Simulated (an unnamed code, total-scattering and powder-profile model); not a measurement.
# A powder scan of Sn2B3Rh

Simulated profile: kinematic lines, pseudo-Voigt shape with a Gaussian part from the instrument and a Lorentzian part 0.9λ/(D cos θ) + 4ε tan θ from the sample; no absorption or asymmetry.

Set-up: Cu Kα1+Kα2 X-rays, λ = 1.5406 Å (Kα1); 10° to 80° in steps of 0.02°; instrument width H² = U tan²θ + V tan θ + W with U = 0.0205, V = -0.00313, W = 0.00319 deg²; strongest peak 30000 counts, Poisson noise, background 5 % of it at low angle. The phase is pure Sn2B3Rh. The structure is made up (other elements in a known structure type) and was relaxed with DFT (PBEsol) in that symmetry; it need not be stable. Peaks picked from the smoothed scan:

```
2θ (°)  height  FWHM (°)
20.965     3.4     0.119
26.313     3.5     0.124
27.406    45.8     0.131
32.974   100.0     0.147
39.391     2.2     0.167
41.678     5.7     0.173
42.657     2.3     0.163
43.383    76.6     0.178
50.601     5.6     0.135
54.143     1.2     0.147
54.932     0.6     0.146
56.540     3.3     0.133
58.876    12.6     0.132
59.035     6.9     0.056
61.737     1.7     0.157
64.859     1.9     0.148
66.127    15.0     0.134
66.311     7.7     0.075
67.024     8.3     0.130
67.216     4.4     0.065
69.157     7.7     0.142
69.345     4.1     0.079
70.386     0.9     0.147
71.781     2.8     0.139
75.896     7.4     0.146
76.114     3.6     0.086
```

Picked widths are read at half the prominence, so those of peaks with close neighbours or at the end of the range are artefacts. Some picked peaks are Kα2 partners.

Q: What cell do the peaks give, and how far can it be trusted?

On hexagonal axes (1/d² = 4(h² + hk + k²)/(3a²) + l²/c²) the peaks free of neighbours at other d are 20.965° = 101, 26.313° = 012, 27.406° = 003, 32.974° = 110, 39.391° = 021, 41.678° = 104, 42.657° = 202, 43.383° = 113, 50.601° = 015, 56.540° = 006, 58.876° = 300, 61.737° = 205, 64.859° = 214, 66.127° = 303, 67.024° = 116, 69.157° = 220, 71.781° = 125, 75.896° = 223. Least squares on the picked positions gives a = 5.4291 Å, c = 9.7576 Å, r.m.s. 0.0047° in 2θ. The other picked peaks are weak, overlap or lie at the end of the range, and are left out of the fit. Where Kα1 and Kα2 aren't resolved the maximum lies above the Kα1 position, which biases the cell low.

The simulation used a = 5.4293 Å, c = 9.7580 Å in R-3m, with crystallites of 200 nm; 24 lines above 0.2 % of the strongest lie in the range and 26 maxima were picked. The fitted edges miss the true ones by up to 0.0003 Å.

All indices obey -h+k+l=3n, so the lattice is rhombohedrally centred (R). The space group sets no further condition on zones or rows. Absences alone leave R3, R-3, R32, R3m and R-3m; intensities must choose among them.

Measured cost: 18 s on 4 threads of Arm Neoverse V2, shared host (unnamed code, cell relaxation, PBEsol, Sn2B3Rh, 6 atoms, k-mesh 7×7×7, cutoff 420 eV).

[Logs are printed without paths, hosts, clocks, repeated set-up lines and the standing remarks that a program may print on its own settings, such as how far it seeks lower states.]

[A formula made up here can match a known compound.]
